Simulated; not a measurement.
# Band gap of WSSe/WSSe (multilayer of trigonal-prismatic sheets) from density functionals to GW

What gap does each level of theory give for WSSe/WSSe (multilayer of trigonal-prismatic sheets), and in what time?

Calculated with an electronic-structure code; density functionals, hybrids and G0W0, plane waves, PAW.

Most raw output is cut from this account.

**1. The starting structure**

The cell holds 6 atoms: 2 W, 2 S and 2 Se. Cell: a = 3.186 Å, b = 3.186 Å, c = 42.100 Å, α = 90.0°, β = 90.0°, γ = 120.0°. Regions: layer 1 (WSSe), 3 atoms (1 W, 1 S and 1 Se); layer 2 (WSSe), 3 atoms (1 W, 1 S and 1 Se). Vacuum lies along c.

The structure was relaxed with LDA. The runs that relaxed it are not among those shown. Spin-orbit coupling is left out unless a step names it. The Coulomb interaction is cut off across the vacuum.

The logs state that the PAW files were generated under PBE.

**2. LDA on the 9×9×1 mesh**

Levels along a band path and on the mesh show where this functional puts the band edges.

This step: DFT, LDA, plane waves, PAW; PAW set soft_1.

input.yaml

```yaml
crystal:
  lattice:
    - [3.1864579694, 0.0, 0.0]
    - [-1.5932289847, 2.7595535496, 0.0]
    - [0.0, 0.0, 42.1]
  atoms:
    - { symbol: W, position: [0.3333333333, 0.6666666667, 0.4279792488] }
    - { symbol: S, position: [0.6666666667, 0.3333333333, 0.4643097238] }
    - { symbol: Se, position: [0.6666666667, 0.3333333333, 0.3876517876] }
    - { symbol: W, position: [0.6666666667, 0.3333333333, 0.576093483] }
    - { symbol: S, position: [0.3333333333, 0.6666666667, 0.6123482124] }
    - { symbol: Se, position: [0.3333333333, 0.6666666667, 0.535689296] }
  periodic: [true, true, false]
kpoints:
  mp_grid: { grid: [9, 9, 1] }
  band_path:
    path:
      - [0, 0, 0]
      - [0.5, 0, 0]
      - [0.3333333333333, 0.3333333333333, 0]
      - [0, 0, 0]
    npoints: 10
hamiltonian:
  xc: lda
  pseudopotentials: { kind: paw, paw: { folder: soft_1 }, xc_functional: pbe }
scf:
  occupations: { method: fermi_dirac, width: 0.02 }
  n_extra_bands: 6
output:
  eigenvalues: true
  forces: true
  stress: true
  write_density: true
  write_potential: true
  elf: true
  volumetric_format: npy
```

The run is started by

```console
$ dft run input.yaml --threads 3 --pin off --max-ram 92160MiB --backend cuda --events-out ev --progress --plain --runs-dir out --devices 1 --max-vram 13GiB
```

Elapsed: 7.5 s, on 1 × NVIDIA H100 80GB HBM3 (shared by 6 runs) with 3 threads of AMD EPYC 7R13 (Zen 3), shared host; peak memory 1.1 GiB.

This step gave:

```yaml
filled_bands: 36
gap: 1.039 eV
valence_top_at: Γ
conduction_bottom_at: k = (0.167, 0.167, 0.000)
least_direct_gap: 1.287 eV
cell_height: 42.1 Å
thickness_between_outer_atoms: 9.460 Å
ionisation_potential_top_face: 5.906 eV
electron_affinity_top_face: 4.867 eV
```

Over mesh and path the gap is 1.039 eV, from k = Γ to k = (0.167, 0.167, 0.000). The least direct gap found is 1.287 eV, at k = (0.333, 0.333, 0.000). On the 9×9×1 mesh alone the same run gives 1.128 eV, so that mesh misses an edge of LDA: 1.128 − 1.039 = +0.089 eV. The program's warnings for this run: xc potential rough in thin density.

**3. LDA+SOC on the 9×9×1 mesh**

This run has two-component orbitals with spin-orbit coupling.

This step: DFT, LDA with spin-orbit coupling, plane waves, PAW; PAW set soft_1.

Changes to input.yaml since step 2:

```diff
@@ -17,13 +17,16 @@
     path:
-      - [0, 0, 0]
-      - [0.5, 0, 0]
-      - [0.3333333333333, 0.3333333333333, 0]
-      - [0, 0, 0]
-    npoints: 10
+      - [0.0, 0.0, 0.0]
+      - [0.5, 0.0, 0.0]
+      - [0.3333333333, 0.3333333333, 0.0]
+      - [0.1666666667, 0.1666666667, 0.0]
+    npoints: 1
 hamiltonian:
   xc: lda
-  pseudopotentials: { kind: paw, paw: { folder: soft_1 }, xc_functional: pbe }
+  pseudopotentials: { kind: paw_fr, paw: { folder: soft_1 }, xc_functional: pbe }
 scf:
   occupations: { method: fermi_dirac, width: 0.02 }
-  n_extra_bands: 6
+  n_extra_bands: 12
+magnetization:
+  noncollinear: true
+  spin_orbit: true
 output:
@@ -32,5 +35 @@
   stress: true
-  write_density: true
-  write_potential: true
-  elf: true
-  volumetric_format: npy
```

Elapsed: 10 s, on 1 × NVIDIA H100 80GB HBM3 (shared by 6 runs) with 3 threads; peak memory 1.1 GiB; 13 s of CPU time.

This step gave:

```
gap                             : 0.8696 eV
valence top at                  : K
conduction bottom at            : k = (0.167, 0.167, 0.000)
least direct gap                : 1.021 eV
cell height                     : 42.1 Å
thickness between outer atoms   : 9.460 Å
ionisation potential (top face) : 5.824 eV
electron affinity (top face)    : 4.954 eV
```

Over mesh and listed points the gap is 0.870 eV, from k = (0.333, 0.333, 0.000) to k = (0.167, 0.167, 0.000). The least direct gap found is 1.021 eV, at k = (0.333, 0.333, 0.000). On the 9×9×1 mesh alone the same run gives 0.952 eV, so that mesh misses an edge of LDA+SOC: 0.952 − 0.870 = +0.082 eV. LDA+SOC against LDA: 0.870 − 1.039 = −0.169 eV. Mesh, set of files and cutoff are the same, but the valence top lies at another k point, so this need not be the shift of one pair of states. The spin-orbit run sees mesh and listed points alone, so its gap is an upper bound: the coupling can move an edge off these points, the more so as this crystal has no centre of inversion, and the change over the zone, its sign included where it is small, is not known.

**4. HSE06 on the 9×9×1 mesh**

HSE06 mixes in a quarter of exact exchange at short range.

This step: DFT, HSE06, plane waves, PAW; PAW set soft_1.

input.yaml, the sections that differ from step 3:

```yaml
hamiltonian:
  xc: hse06
  pseudopotentials: { kind: paw, paw: { folder: soft_1 } }
scf:
  occupations: { method: fixed }
  n_extra_bands: 6
output:
  eigenvalues: true
  write_density: true
  write_potential: true
  elf: true
  volumetric_format: npy
# crystal, kpoints: as in step 3
# magnetization: removed
```

The job ended after 41 s (1 × NVIDIA H100 80GB HBM3 (shared by 6 runs) with 3 threads; peak memory 2.1 GiB; 74 s of CPU time).

This step gave:

```yaml
gap: 1.578 eV
valence_top_at: Γ
conduction_bottom_at: k = (0.167, 0.167, 0.000)
least_direct_gap: 1.712 eV
ionisation_potential_top_face: 6.092 eV
electron_affinity_top_face: 4.513 eV
exact_exchange_fraction: 0.25
```

Over mesh and listed points the gap is 1.578 eV, from k = Γ to k = (0.167, 0.167, 0.000). The least direct gap found is 1.712 eV, at k = (0.333, 0.333, 0.000). On the 9×9×1 mesh alone the same run gives 1.617 eV, so that mesh misses an edge of HSE06: 1.617 − 1.578 = +0.039 eV. HSE06 against LDA: 1.578 − 1.039 = +0.539 eV, with the same mesh, files and cutoff, and both edges at the same k points. The program's warnings for this run: metallic iterate; xc potential rough in thin density.

**5. G0W0@LDA, 9×9×1 mesh, 492 empty bands, screening to 70 eV, PAW set soft_1 files**

G0W0 replaces the xc potential by a self-energy built once from the orbitals of the start. Levels are corrected in the window of bands that the input names, at points of the mesh.

This step: G0W0 on LDA, plane waves, PAW; PAW set soft_1.

input.yaml

```yaml
crystal:
  lattice:
    - [3.1864579694, 0.0, 0.0]
    - [-1.5932289847, 2.7595535496, 0.0]
    - [0.0, 0.0, 42.1]
  atoms:
    - { symbol: W, position: [0.3333333333, 0.6666666667, 0.4279792488] }
    - { symbol: S, position: [0.6666666667, 0.3333333333, 0.4643097238] }
    - { symbol: Se, position: [0.6666666667, 0.3333333333, 0.3876517876] }
    - { symbol: W, position: [0.6666666667, 0.3333333333, 0.576093483] }
    - { symbol: S, position: [0.3333333333, 0.6666666667, 0.6123482124] }
    - { symbol: Se, position: [0.3333333333, 0.6666666667, 0.535689296] }
  periodic: [true, true, false]
kpoints:
  mp_grid: { grid: [9, 9, 1] }
hamiltonian:
  xc: lda
  pseudopotentials: { kind: paw, paw: { folder: soft_1 }, xc_functional: pbe }
scf:
  occupations: { method: fixed }
  convergence: { dr2_threshold: 1.0e-10 }
gw:
  n_empty_bands: 492
  ecut_chi: 70.0
  qp_bands: [v2, c2]
  qp_kpoints: band_edges
  screening: { model: contour_deformation }
```

It took 76 s on 1 × NVIDIA H100 80GB HBM3 (shared by 6 runs) with 3 threads; peak memory 2.6 GiB; 2.2 min of CPU time.

This step gave:

| Item | Value |
| --- | --- |
| bands summed | 528 |
| plane waves in the screening matrix | 489 |
| G0W0 gap over the corrected points | 1.714 eV |
| k of the valence top | 0, 0, 0 |
| k of the conduction bottom | 0.1111, 0.2222, 0 |
| starting gap on the mesh | 1.129 eV |
| Z at the valence top | 0.7493 |
| Z at the conduction bottom | 0.7573 |
| least direct G0W0 gap over the corrected points | 1.948 eV |

Over 11 of 12 irreducible mesh points the G0W0 gap is 1.714 eV, from k = Γ to k = (0.111, 0.222, 0.000). The LDA gap of this run on the mesh is 1.129 eV. The two states that bound the G0W0 gap lie that far apart at the start, so the correction of the gap is 1.714 − 1.129 = +0.585 eV.

**6. The ladder**

Each gap is the least one over the points named; times are wall times on shared hosts, not benchmarks. A G0W0 time includes the run's own self-consistent start. Runs with listed points see these and the mesh alone, so an edge that moves elsewhere is missed. Rows marked * are further runs, not shown as steps, whose inputs differ from the G0W0 step on the same start in the columns given; solver thresholds can differ too.

| level | mesh | files, cutoff | bands summed, screening | points | gap (eV) | valence top | conduction bottom | least direct gap (eV) | time |
| --- | --- | --- | --- | --- | --- | --- | --- | --- | --- |
| LDA | 9×9×1 | soft_1 PAW, 420 eV | - | mesh and path | 1.039 | Γ | (0.167, 0.167, 0.000) | 1.287 | 7.5 s |
| LDA+SOC | 9×9×1 | soft_1 PAW, 420 eV | - | mesh and listed points | 0.870 | (0.333, 0.333, 0.000) | (0.167, 0.167, 0.000) | 1.021 | 10 s |
| HSE06 | 9×9×1 | soft_1 PAW, 420 eV | - | mesh and listed points | 1.578 | Γ | (0.167, 0.167, 0.000) | 1.712 | 41 s |
| G0W0@LDA* | 9×9×1 | soft_1 PAW, 420 eV | 232, 38 eV | 11 of 12 irreducible mesh points | 1.669 | Γ | (0.111, 0.222, 0.000) | 1.971 | 38 s |
| G0W0@LDA | 9×9×1 | soft_1 PAW, 420 eV | 528, 70 eV | 11 of 12 irreducible mesh points | 1.714 | Γ | (0.111, 0.222, 0.000) | 1.948 | 76 s |

**7. Results**

| Property | Result |
| --- | --- |
| LDA, over mesh and path | 1.039 eV |
| LDA+SOC, over mesh and listed points | 0.870 eV |
| HSE06, over mesh and listed points | 1.578 eV |
| G0W0@LDA (528 bands, 9×9×1), over 11 of 12 irreducible mesh points | 1.714 eV |
| known limits | finite bands, screening cutoff and k mesh; no spin-orbit coupling in G0W0; screening cutoff under 40 eV in some runs |

The rows run from 0.870 eV (LDA+SOC) to 1.714 eV (G0W0@LDA (528 bands, 9×9×1)). They differ in bands and screening cutoff of G0W0 and the points over which the gap was sought as well as in level, so only pairs that share these are like for like. HSE06 against LDA: 1.578 − 1.039 = +0.539 eV, with the same mesh, files and cutoff, and both edges at the same k points. G0W0@LDA (528 bands, 9×9×1) moves the gap of its own start on the mesh by 1.714 − 1.129 = +0.585 eV, between the same two levels. Over mesh and path, LDA puts the conduction bottom at k = (0.167, 0.167, 0.000), where no G0W0 correction was computed. The G0W0 gap over the whole zone is therefore not known from this run; at its settings it can only be equal to or under the 1.714 eV found, and no correction is carried over from another point. For the start itself the gap is 1.039 eV over mesh and path and 1.129 eV on the mesh of the G0W0 run. What spin-orbit coupling does to the G0W0 levels was not computed, so no sum with the G0W0 gap is formed. For G0W0@LDA: from 232 bands and 38 eV to 528 bands and 70 eV the gap moves by 1.714 − 1.669 = +0.045 eV; bands and screening cutoff rise together, so their parts are not told apart. Two runs can't test a law of convergence, so the limit is not known. The G0W0 runs are scalar-relativistic. No pair of G0W0 runs that differ in the mesh alone is shown (9×9×1 is a supercell whose nearest images lie 29 Å apart), so the error from the mesh is not known here. G0W0 is shown with one set of atomic data (soft_1 PAW), so the error from the files is not known here. A screening cutoff under 40 eV is crude: G0W0@LDA with 232 bands at 38 eV.

[Paths, hosts, dates, memory and timing lines, banners, echoed tables and standing remarks are left out of the program output.]

[Logs are printed without paths, hosts, clocks, repeated set-up lines and the standing remarks that a program may print on its own settings, such as how far it seeks lower states.]

[Runs of the session that timed out or met a known fault of the program may be left out.]

[Cells called generated may have been cut or substituted from an entry of the Crystallography Open Database or the Materials Project.]

[Hosts, paths, dates, database ids (printed as entryN), source tags and the programs' standing remarks are cut or masked in the printed files.]
